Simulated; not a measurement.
Entries from a set of simulations; values are calculated unless marked as measured.

## 2H-WSSe bilayer (like faces together) in a perpendicular field

The cell holds 6 atoms: 2 Se, 2 W and 2 S. Cell: a = 3.220 Å, b = 3.220 Å, c = 27.392 Å, α = 90.0°, β = 90.0°, γ = 120.0°. Regions: layer 1: 2H-WSSe, 3 atoms (1 Se, 1 W and 1 S); layer 2: 2H-WSSe, 3 atoms (1 Se, 1 W and 1 S). Vacuum lies along c.

```yaml
method: plane-wave DFT, PBE-D3(BJ), built-in PAW (set soft_1); PAW set soft_1 (and 9 further levels or steps)
program: unnamed code
settings_of_one_run: cutoff 420 eV, 18×18×1 k-mesh, smearing width 0.05 eV, 2 layers, stack 2H-WSSe bilayer (like faces together), PAW set soft 1
cost: 17 runs, 4.9 min in all on 4 threads of Intel Xeon Platinum 8375C at 2.90GHz (Ice Lake), shared host (the runs of this entry)
notes: The program’s warnings: xc potential rough in thin density. Across the functionals the thickness runs from 10.59 to 10.81 Å; those runs use a coarser k-mesh, so they are to be compared with each other. Semilocal functionals give gaps that are too small, and excitons are not included. Spin-orbit coupling is left out, which matters for the bands of elements this heavy.
gap_without_field: 1.03 eV
ionisation_energy_upper_face: 4.35 eV
electron_affinity_upper_face: 3.33 eV
step_between_the_vacuum_levels: -0.0903 eV
equivalent_conductor_thickness_atoms_held: 10.8 Å
equivalent_conductor_thickness_lda: 10.8 Å
equivalent_conductor_thickness_pbe: 10.8 Å
equivalent_conductor_thickness_r2scan: 10.7 Å
equivalent_conductor_thickness_hse06: 10.6 Å
```

The induced dipole equals that of a perfect conductor 10.77 Å thick, while the outer atoms lie 9.39 Å apart; an out-of-plane ε follows only once a thickness t is chosen, by 1 − 1/ε = 10.77 Å / t. The two faces differ: the vacuum level above lies 0.09 eV lower than the one below.

[Logs are printed without paths, hosts, clocks, repeated set-up lines and the standing remarks that a program may print on its own settings, such as how far it seeks lower states.]

[Hosts, paths, dates, database ids (printed as entryN), source tags and the programs' standing remarks are cut or masked in the printed files.]

[Maps of the electrostatic potential energy from the program leave out the sawtooth potential of an applied field or a dipole correction, so their vacuum need not be flat; planar profiles and work functions include it.]
